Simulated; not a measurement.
**Lattice dynamics of GeF2 monolayer (1T)**

How does GeF2 monolayer (1T) vibrate, and is this structure a minimum?

Calculated with an electronic-structure code; DFT PBEsol, scalar-relativistic, plane waves, PAW.

### 1. Set-up

The cell holds 3 atoms: 1 Ge and 2 F. Its edges and angles: a = 3.300 Å, b = 3.300 Å, c = 20.000 Å, α = 90.0°, β = 90.0°, γ = 120.0°. Vacuum lies along c.

### 2. Coarse relaxation

The start is far from rest, so a relaxation with loose tolerances brings it close first.

The program solves this slab on a cell height of its own, 27.6 Å, in place of the one typed.

input.yaml reads:

```yaml
crystal:
  lattice:
    - [3.3, 0.0, 0.0]
    - [-1.65, 2.85788, 0.0]
    - [0.0, 0.0, 20.0]
  atoms:
    - { symbol: Ge, position: [0.0, 0.0, 0.5] }
    - { symbol: F, position: [0.333333, 0.666667, 0.5475] }
    - { symbol: F, position: [0.666667, 0.333333, 0.4525] }
  periodic: [true, true, false]
kpoints:
  mp_grid: { grid: [9, 9, 1] }
hamiltonian:
  xc: pbesol
scf:
  occupations: { method: gaussian, width: 0.1 }
output:
  forces: true
  stress: true
  eigenvalues: true
relax:
  adjacent_minimum: "off"
  f_tol: 0.05
  max_steps: 80
  cell: { stress_2d_tol: 0.02 }
```

On the command line:

```bash
> dft run input.yaml --threads 8 --pin off --max-ram 14336MiB --backend cpu --events-out ev --progress --plain --runs-dir out
```

Numbers of over 12 decimals in the logs are rounded to 6 here.

The log of the run:

```text
[...]
F+E_penalty+E_count = -5854.23803619 eV   max|allowed force component| = 1.505e-4 eV/Å   (the final SCF, on the basis selected at the relaxed cell)
  cell:  # Å, volume = 299.0185 Å³
    - [3.536952, 0.0, 0]
    - [-1.768476, 3.063090, 0]
    - [0, 0, 27.6]
  atoms:
    - { symbol: Ge, position: [0, 0, 0.362319] }
    - { symbol: F, position: [0.333333, 0.666667, 0.397481] }
    - { symbol: F, position: [0.666667, 0.333333, 0.327157] }
[key lines of the parts left out:]
SCF converged after 7 iterations
Free energy (F): -5854.238036 eV
Fermi energy:    -5.414451 eV
P = ½ c Tr σ = 0.0045 N/m
```

The job ended after 5.6 s (8 threads of Intel Xeon 6975P-C (Granite Rapids), shared host; peak memory 0.76 GiB; 34 s of CPU time).

Relaxation path:

| step | energy less that of the first step (eV) | largest force component (eV/Å) | volume (Å³) |
| --- | --- | --- | --- |
| 1 | 0.0000 | 1.3244 | 260.30 |
| 2 | -0.3261 | 0.4210 | 277.82 |
| 3 | -0.3708 | 0.0719 | 287.71 |
| 4 | -0.3713 | 0.0062 | 289.87 |
| 5 | -0.3713 | 0.0007 | 289.96 |
| 6* | -0.4108 | 0.0009 | 289.96 |
| 7 | -0.4140 | 0.0197 | 294.63 |
| 8 | -0.4129 | 0.0052 | 298.68 |
| 9 | -0.4130 | 0.0001 | 298.56 |
| 10* | -0.4187 | 0.0004 | 298.56 |
| 11 | -0.4185 | 0.0002 | 299.02 |
| 12* | -0.4188 | 0.0002 | 299.02 |

Relaxation steps marked * repeat the geometry before them on a plane-wave basis chosen anew for their cell, so energy and pressure can jump there.

Forces are held to the 12 operations that the run works with; a distortion that breaks them can't arise in this run.

| cell as run | before | after | change |
| --- | --- | --- | --- |
| a (Å) | 3.300 | 3.537 | +7.2 % |
| b (Å) | 3.300 | 3.537 | +7.2 % |

The atoms that moved most (Å, along periodic axes as changes of fractional coordinates times the final cell, across vacuum about the mean position):

| atom | dx | dy | dz | length |
| --- | --- | --- | --- | --- |
| F2 | 0.000 | 0.000 | 0.020 | 0.020 |
| F3 | 0.000 | 0.000 | -0.020 | 0.020 |

The relaxed structure:

```xyz
3
Lattice="3.5370 0.0000 0.0000 -1.7685 3.0631 0.0000 0.0000 0.0000 27.6000" Properties=species:S:1:pos:R:3
Ge    0.0000    0.0000   10.0000
F     0.0000    2.0421   10.9705
F     1.7685    1.0210    9.0295
```

This step gave:

```yaml
gap_on_the_k_mesh: 2.521 eV
direct_gap_on_mesh: 4.144 eV
area_per_atom: 3.611 Å²
```

The relaxation ends with a largest force component of 1.5e-4 eV/Å.

### 3. Relaxation

Harmonic phonons are second derivatives at a point where the forces vanish, and they are wanted at zero stress, so atoms and cell are relaxed first.

input.yaml reads:

```yaml
crystal:
  lattice:
    - [3.5369518526, 0.0, 0.0]
    - [-1.7684759263, 3.0630901563, 0.0]
    - [0.0, 0.0, 27.6]
  atoms:
    - { symbol: Ge, position: [0.0, 0.0, 0.3623188406] }
    - { symbol: F, position: [0.3333333333, 0.6666666667, 0.3974810461] }
    - { symbol: F, position: [0.6666666667, 0.3333333333, 0.327156635] }
  periodic: [true, true, false]
kpoints:
  mp_grid: { grid: [9, 9, 1] }
hamiltonian:
  xc: pbesol
scf:
  occupations: { method: gaussian, width: 0.02 }
output:
  forces: true
  stress: true
  eigenvalues: true
  write_density: true
  write_potential: true
  elf: true
  volumetric_format: npy
relax:
  adjacent_minimum: "off"
  f_tol: 0.005
  max_steps: 80
  cell: { stress_2d_tol: 0.02 }
```

The log of the run:

```text
[...]
Crystal: 3 atoms, lattice volume = 299.018 Å³
Basis set: ecut = 420 eV, 5787 PW (Γ), exchange–correlation on 48×48×384 points (8 copies of the dense FFT grid, shifted against one another)
Bands: 18, of which v1, the nominal top of the filled ones, is band 14 counted from 1 (13 counted from 0)
Symmetry: 12 space group operations
[...]
k-points: 12 of 81
[...]
SCF iter   1: F=—  HF=-5854.238875 eV  |F-HF|=—  |Δ(HF+E_count)|=         —  Δρ=3.40e-3  dr2=2.68e-2  ethr=1.77e-3  ⟨swp⟩=9.5  Hψ=1338  notcnv=0
[...]
SCF iter   9: F=-5854.238036 eV  HF=-5854.238036 eV  |F-HF|=6.37e-12  |Δ(HF+E_count)|=  1.64e-11  Δρ=1.61e-8  dr2=4.85e-13  ethr=1.00e-12  ⟨swp⟩=6.1  Hψ=1140  notcnv=0
SCF 1 converged in 9 iterations: F = -5854.238036 eV  dr2 = 4.85e-13
[...]
relax step   1: F+E_penalty+E_count = -5854.23803619 eV  Δ(F+E_penalty+E_count) = +0.000e0 eV  max|allowed force component| = 1.503e-4 eV/Å  Δτ_max = 0.0000 Å  P = +0.004 N/m  Ω = 299.018 Å³  fix = [c, alpha, beta]  reactions: c +0.000 N/m  (9 SCF iters, accepted)
[...]
SCF iter   1: F=—  HF=-5854.237991 eV  |F-HF|=—  |Δ(HF+E_count)|=         —  Δρ=1.31e-6  dr2=3.78e-9  ethr=3.99e-7  ⟨swp⟩=5.1  Hψ=2136  notcnv=0
eigensolver tolerance schedule: the retry pair's looser diagonalisation over-reported the residual by 29594.16 of it (diagonalisation noise at an unbounded share of the residual, at the tolerance the schedule requests for it); recorded, not acted on — ethr = c·dr2/N_el stays at c = 1.0e-1
[...]
SCF iter   2: F=—  HF=-5854.238036 eV  |F-HF|=—  |Δ(HF+E_count)|=   4.47e-5  Δρ=2.10e-6  dr2=9.37e-9  ethr=1.35e-11  ⟨swp⟩=5.1  Hψ=718  notcnv=0
[...]
SCF iter   9: F=-5854.238036 eV  HF=-5854.238036 eV  |F-HF|=2.55e-11  |Δ(HF+E_count)|=  1.55e-11  Δρ=2.85e-8  dr2=1.78e-12  ethr=1.00e-12  ⟨swp⟩=7.3  Hψ=1305  notcnv=0
SCF 2 converged in 9 iterations: F = -5854.238036 eV  dr2 = 1.78e-12
relax step   2: F+E_penalty+E_count = -5854.23803619 eV  Δ(F+E_penalty+E_count) = -2.910e-11 eV  max|allowed force component| = 1.503e-4 eV/Å  Δτ_max = 0.0000 Å  P = +0.004 N/m  Ω = 299.018 Å³  fix = [c, alpha, beta]  reactions: c +0.000 N/m  stress off target by 4.48e-3 N/m on what of the cell is left free  SCF on the basis re-selected at this cell (its energy is not comparable with the rows above)  (9 SCF iters)
[...]
WARN: The output density's exchange-correlation potential varies sharply where the density is thin. Do not read a vacuum level from v_tot or v_xc, or from such a field of the output density. On a cell that repeats whose density bears no net charge and no dipole along the vacuum's axis use v_es (v_loc + v_h of the components); under efield.dipole_correction with no amplitude use v_es + v_field, which holds any externa [...]
SCF converged after 9 iterations
Free energy (F): -5854.238036 eV
[...]
Internal energy: -5854.238036 eV  (E = F + TS)
E sigma→0 (E₀):  -5854.238036 eV
Fermi energy:    -5.415768 eV
[...]
--- Forces (eV/Å), atoms counted from 1 ---
  atom   1  Ge     0.00000000    -0.00000000     0.00000000
  atom   2  F      0.00000000     0.00000000    -0.00015031
  atom   3  F      0.00000000     0.00000000     0.00015031
  max |Σ_I F_I| component: 1.85e-17 eV/Å
--- 2D stress c σ (N/m, compression-positive) ---
        0.004484      -0.000000       0.000000
       -0.000000       0.004484       0.000000
        0.000000       0.000000       0.000000
  P = ½ c Tr σ = 0.0045 N/m
--- Band table (eV; the first three rows and the last of 12) ---
  k-point 0: bands = [... 10 lower, -10.3541, -10.3541, -9.7128, -8.7789, -4.1553, -0.3043, -0.2806, -0.2806]
  k-point 1: bands = [... 10 lower, -10.2971, -10.1992, -9.6469, -8.4696, -3.9176, -0.8028 (-0.8028°), -0.1785, 0.0123]
  k-point 2: bands = [... 10 lower, -10.2865, -10.0867, -9.6007, -7.8584, -3.3671, -1.4052, 0.0676, 0.5601]
  k-point 11: bands = [... 10 lower, -10.8028, -9.6947, -9.6947, -6.6763, -1.6010, -0.9987, -0.9987, 3.7229]
  ° read free of the cell's end (the report's vacuum.weakly_bound_levels)
--- Relaxed structure (1 steps of the walk, 1 accepted, 1 SCFs on fresh bases) ---
[...]
cell:  # Å, volume = 299.0185 Å³
    - [3.536952, 0.0, 0.0]
    - [-1.768476, 3.063090, 0.0]
    - [0.0, 0.0, 27.6]
  atoms:
    - { symbol: Ge, position: [0.0, 0.0, 0.362319] }
    - { symbol: F, position: [0.333333, 0.666667, 0.397481] }
    - { symbol: F, position: [0.666667, 0.333333, 0.327157] }
```

The job ended after 1.4 s (8 threads; peak memory 0.76 GiB).

Little changed from the start: no atom moved by 0.005 Å and no cell edge by 0.1 %.

Valence density in the ac plane at fractional y = 0.000, with atoms of Ge within 0.2 Å of it. It is the smooth field of the valence electrons, not physical close to the nuclei.

Values in e/Å³, 24 rows by 14 columns, each cell a mean:
```
 0  0  0  0  0  0  0  0  0  0  0  0  0  0
 0  0  0  0  0  0  0  0  0  0  0  0  0  0
 0  0  0  0  0  0  0  0  0  0  0  0  0  0
 0  0  0  0  0  0  0  0  0  0  0  0  0  0
 0  0  0  0  0  0  0  0  0  0  0  0  0  0
 0  0  0  0  0  0  0  0  0  0  0  0  0  0
 0  0  0  0  0  0  0  0  0  0  0  0  0  0
 0  0  0  0  0  0  0  0  0  0  0  0  0  0
 0  0  0  0  0  0  0  0  0  0  0  0  0  0
 0  0  0  0  0  0  0  0  0  0  0  0  0  0
 0  0  0  0  0  0  0  0  0  0  0  0  0  0
 0  0  0  0  0  0  0  0  0  0  0  0  0  0
 0  0  0  0  0  0  0  0  0  0  0  0  0  0
 0  0  0  0  0  0  0  0  0  0  0  0  0  0
 4  2  1  0  0  0  0  0  0  0  0  0  1  2
21 10  2  1  0  0  0  0  0  0  0  1  3 13
 0  0  0  0  0  0  0  0  0  0  0  0  0  0
 0  0  0  0  0  0  0  0  0  0  0  0  0  0
 0  0  0  0  0  0  0  0  0  0  0  0  0  0
 0  0  0  0  0  0  0  0  0  0  0  0  0  0
 0  0  0  0  0  0  0  0  0  0  0  0  0  0
 0  0  0  0  0  0  0  0  0  0  0  0  0  0
 0  0  0  0  0  0  0  0  0  0  0  0  0  0
 0  0  0  0  0  0  0  0  0  0  0  0  0  0
```
Columns run along a (3.5 Å), rows up along c (27.6 Å). Atoms in or near the plane, at fractional coordinates: Ge at (0.00, 0.36).

Electrostatic potential energy in the ac plane at fractional y = 0.000, with atoms of Ge within 0.2 Å of it. With pseudopotentials it is smooth inside the atoms' cores, unlike the true potential.

Ten even steps from '0' (-15 eV) to '9' (0 eV), each cell a mean:
```
99999999999999
99999999999999
99999999999999
99999999999999
99999999999999
99999999999999
99999999999999
99999999999999
99999999999999
99999999999999
99999999999999
99999999999999
99999999999999
88999999999998
11236788875321
00003678762000
66788999998776
99999999999999
99999999999999
99999999999999
99999999999999
99999999999999
99999999999999
99999999999999
```
Columns run along a (3.5 Å; values clipped at the 3rd and 97th percentile), rows up along c (27.6 Å). Atoms in or near the plane, at fractional coordinates: Ge at (0.00, 0.36).

ELF in the ac plane at fractional y = 0.000, with atoms of Ge within 0.2 Å of it. It is the smooth field of the valence electrons, not physical close to the nuclei.

Values, 24 rows by 14 columns, each cell a mean:
```
0.00 0.00 0.00 0.00 0.00 0.00 0.00 0.00 0.00 0.00 0.00 0.00 0.00 0.00
0.00 0.00 0.00 0.00 0.00 0.00 0.00 0.00 0.00 0.00 0.00 0.00 0.00 0.00
0.00 0.00 0.00 0.00 0.00 0.00 0.00 0.00 0.00 0.00 0.00 0.00 0.00 0.00
0.00 0.00 0.00 0.00 0.00 0.00 0.00 0.00 0.00 0.00 0.00 0.00 0.00 0.00
0.00 0.00 0.00 0.00 0.00 0.00 0.00 0.00 0.00 0.00 0.00 0.00 0.00 0.00
0.00 0.00 0.00 0.00 0.00 0.00 0.00 0.00 0.00 0.00 0.00 0.00 0.00 0.00
0.00 0.00 0.00 0.00 0.00 0.00 0.00 0.00 0.00 0.00 0.00 0.00 0.00 0.00
0.00 0.00 0.00 0.00 0.00 0.00 0.00 0.00 0.00 0.00 0.00 0.00 0.00 0.00
0.00 0.00 0.00 0.00 0.00 0.00 0.00 0.00 0.00 0.00 0.00 0.00 0.00 0.00
0.00 0.00 0.00 0.00 0.00 0.00 0.00 0.00 0.00 0.00 0.00 0.00 0.00 0.00
0.00 0.00 0.00 0.00 0.00 0.00 0.00 0.00 0.00 0.00 0.00 0.00 0.00 0.00
0.00 0.00 0.00 0.00 0.00 0.00 0.00 0.00 0.00 0.00 0.00 0.00 0.00 0.00
0.00 0.00 0.00 0.00 0.00 0.00 0.01 0.01 0.01 0.00 0.00 0.00 0.00 0.00
0.09 0.06 0.04 0.03 0.05 0.10 0.17 0.19 0.16 0.09 0.04 0.03 0.04 0.07
0.36 0.36 0.35 0.26 0.16 0.18 0.26 0.31 0.25 0.17 0.18 0.29 0.35 0.36
0.18 0.21 0.32 0.37 0.23 0.14 0.13 0.15 0.13 0.15 0.27 0.38 0.30 0.19
0.29 0.24 0.16 0.09 0.09 0.18 0.29 0.34 0.27 0.16 0.08 0.10 0.18 0.25
0.00 0.00 0.00 0.01 0.01 0.02 0.04 0.04 0.04 0.02 0.01 0.00 0.00 0.00
0.00 0.00 0.00 0.00 0.00 0.00 0.00 0.00 0.00 0.00 0.00 0.00 0.00 0.00
0.00 0.00 0.00 0.00 0.00 0.00 0.00 0.00 0.00 0.00 0.00 0.00 0.00 0.00
0.00 0.00 0.00 0.00 0.00 0.00 0.00 0.00 0.00 0.00 0.00 0.00 0.00 0.00
0.00 0.00 0.00 0.00 0.00 0.00 0.00 0.00 0.00 0.00 0.00 0.00 0.00 0.00
0.00 0.00 0.00 0.00 0.00 0.00 0.00 0.00 0.00 0.00 0.00 0.00 0.00 0.00
0.00 0.00 0.00 0.00 0.00 0.00 0.00 0.00 0.00 0.00 0.00 0.00 0.00 0.00
```
Columns run along a (3.5 Å), rows up along c (27.6 Å). Atoms in or near the plane, at fractional coordinates: Ge at (0.00, 0.36).

### 4. Relaxing to small forces for the phonons

Phonons need a cell at rest on their own settings, so the relaxation is repeated with tight tolerances on forces and stress, using the mesh and the filling of the phonon run that follows.

input.yaml, the sections that differ from step 3:

```yaml
kpoints:
  mp_grid: { grid: [12, 12, 1] }
scf:
  occupations: { method: fixed }
relax:
  adjacent_minimum: "off"
  f_tol: 0.001
  max_steps: 60
  cell: { stress_2d_tol: 0.002 }
# crystal, hamiltonian, output: as in step 3
```

The log of the run:

```text
[...]
Crystal: 3 atoms, lattice volume = 299.018 Å³
Basis set: ecut = 420 eV, 5787 PW (Γ), exchange–correlation on 48×48×384 points (8 copies of the dense FFT grid, shifted against one another)
Bands: 18, of which v1, the nominal top of the filled ones, is band 14 counted from 1 (13 counted from 0)
Symmetry: 12 space group operations
[...]
k-points: 19 of 144
[...]
° read free of the cell's end (the report's vacuum.weakly_bound_levels)
--- Relaxed structure (3 steps of the walk, 3 accepted, 1 SCFs on fresh bases) ---
[...]
cell:  # Å, volume = 299.0723 Å³
    - [3.537270, 0, 0]
    - [-1.768635, 3.063366, 0]
    - [0, 0, 27.6]
  atoms:
    - { symbol: Ge, position: [0, 0, 0.362319] }
    - { symbol: F, position: [0.333333, 0.666667, 0.397471] }
    - { symbol: F, position: [0.666667, 0.333333, 0.327166] }
[key lines of the parts left out:]
SCF converged after 7 iterations
Free energy (F): -5854.238061 eV
Fermi energy:    -6.676055 eV
P = ½ c Tr σ = 0.0005 N/m
```

Elapsed: 2.8 s, on 8 threads; peak memory 0.82 GiB; 18 s of CPU time.

Little changed from the start: no atom moved by 0.005 Å and no cell edge by 0.1 %.

Numbers from this step:

- direct gap on mesh: 4.112 eV
- area per atom: 3.612 Å²

Valence density in the ac plane at fractional y = 0.000, with atoms of Ge within 0.2 Å of it. It is the smooth field of the valence electrons, not physical close to the nuclei.

Ten steps, logarithmic in the rise over the least value, from '0' (0 e/Å³) to '9' (21 e/Å³), each cell a mean:
```
00000000000000
00000000000000
00000000000000
00000000000000
00000000000000
00000000000000
00000000000000
00000000000000
00000000000000
00000000000000
00000000000000
00000000000000
00000000000000
00000000000000
65311111111235
98521111111368
00000000000000
00000000000000
00000000000000
00000000000000
00000000000000
00000000000000
00000000000000
00000000000000
```
Columns run along a (3.5 Å), rows up along c (27.6 Å). Atoms in or near the plane, at fractional coordinates: Ge at (0.00, 0.36).

Electrostatic potential energy in the ac plane at fractional y = 0.000, with atoms of Ge within 0.2 Å of it. With pseudopotentials it is smooth inside the atoms' cores, unlike the true potential.

Values in eV, 24 rows by 14 columns, each cell a mean:
```
  0   0   0   0   0   0   0   0   0   0   0   0   0   0
  0   0   0   0   0   0   0   0   0   0   0   0   0   0
  0   0   0   0   0   0   0   0   0   0   0   0   0   0
  0   0   0   0   0   0   0   0   0   0   0   0   0   0
  0   0   0   0   0   0   0   0   0   0   0   0   0   0
  0   0   0   0   0   0   0   0   0   0   0   0   0   0
  0   0   0   0   0   0   0   0   0   0   0   0   0   0
  0   0   0   0   0   0   0   0   0   0   0   0   0   0
  0   0   0   0   0   0   0   0   0   0   0   0   0   0
  0   0   0   0   0   0   0   0   0   0   0   0   0   0
  0   0   0   0   0   0   0   0   0   0   0   0   0   0
  0   0   0   0   0   0   0   0   0   0   0   0   0   0
  0   0   0   0   0   0   0   0   0   0   0   0   0   0
 -2  -2  -1  -1  -1   0   0   0   0   0  -1  -1  -1  -2
-13 -12 -12 -10  -6  -4  -3  -2  -3  -4  -7 -10 -12 -13
-15 -15 -15 -14 -10  -5  -3  -3  -4  -6 -11 -14 -15 -15
 -6  -5  -4  -3  -2  -1  -1  -1  -1  -1  -2  -3  -4  -5
  0   0   0   0   0   0   0   0   0   0   0   0   0   0
  0   0   0   0   0   0   0   0   0   0   0   0   0   0
  0   0   0   0   0   0   0   0   0   0   0   0   0   0
  0   0   0   0   0   0   0   0   0   0   0   0   0   0
  0   0   0   0   0   0   0   0   0   0   0   0   0   0
  0   0   0   0   0   0   0   0   0   0   0   0   0   0
  0   0   0   0   0   0   0   0   0   0   0   0   0   0
```
Columns run along a (3.5 Å; values clipped at the 3rd and 97th percentile), rows up along c (27.6 Å). Atoms in or near the plane, at fractional coordinates: Ge at (0.00, 0.36).

ELF in the ac plane at fractional y = 0.000, with atoms of Ge within 0.2 Å of it. It is the smooth field of the valence electrons, not physical close to the nuclei.

Ten even steps from '0' (0.00) to '9' (0.38), each cell a mean:
```
00000000000000
00000000000000
00000000000000
00000000000000
00000000000000
00000000000000
00000000000000
00000000000000
00000000000000
00000000000000
00000000000000
00000000000000
00000000000000
21001245421011
99964478644799
45896333337975
76422478742246
00000011000000
00000000000000
00000000000000
00000000000000
00000000000000
00000000000000
00000000000000
```
Columns run along a (3.5 Å), rows up along c (27.6 Å). Atoms in or near the plane, at fractional coordinates: Ge at (0.00, 0.36).

The largest force component left is 0.026 meV/Å, within the tolerances set.

(Continued in part 2 of 3.)

[Logs are printed without paths, hosts, clocks, repeated set-up lines and the standing remarks that a program may print on its own settings, such as how far it seeks lower states.]

[Hosts, paths, dates, database ids (printed as entryN), source tags and the programs' standing remarks are cut or masked in the printed files.]
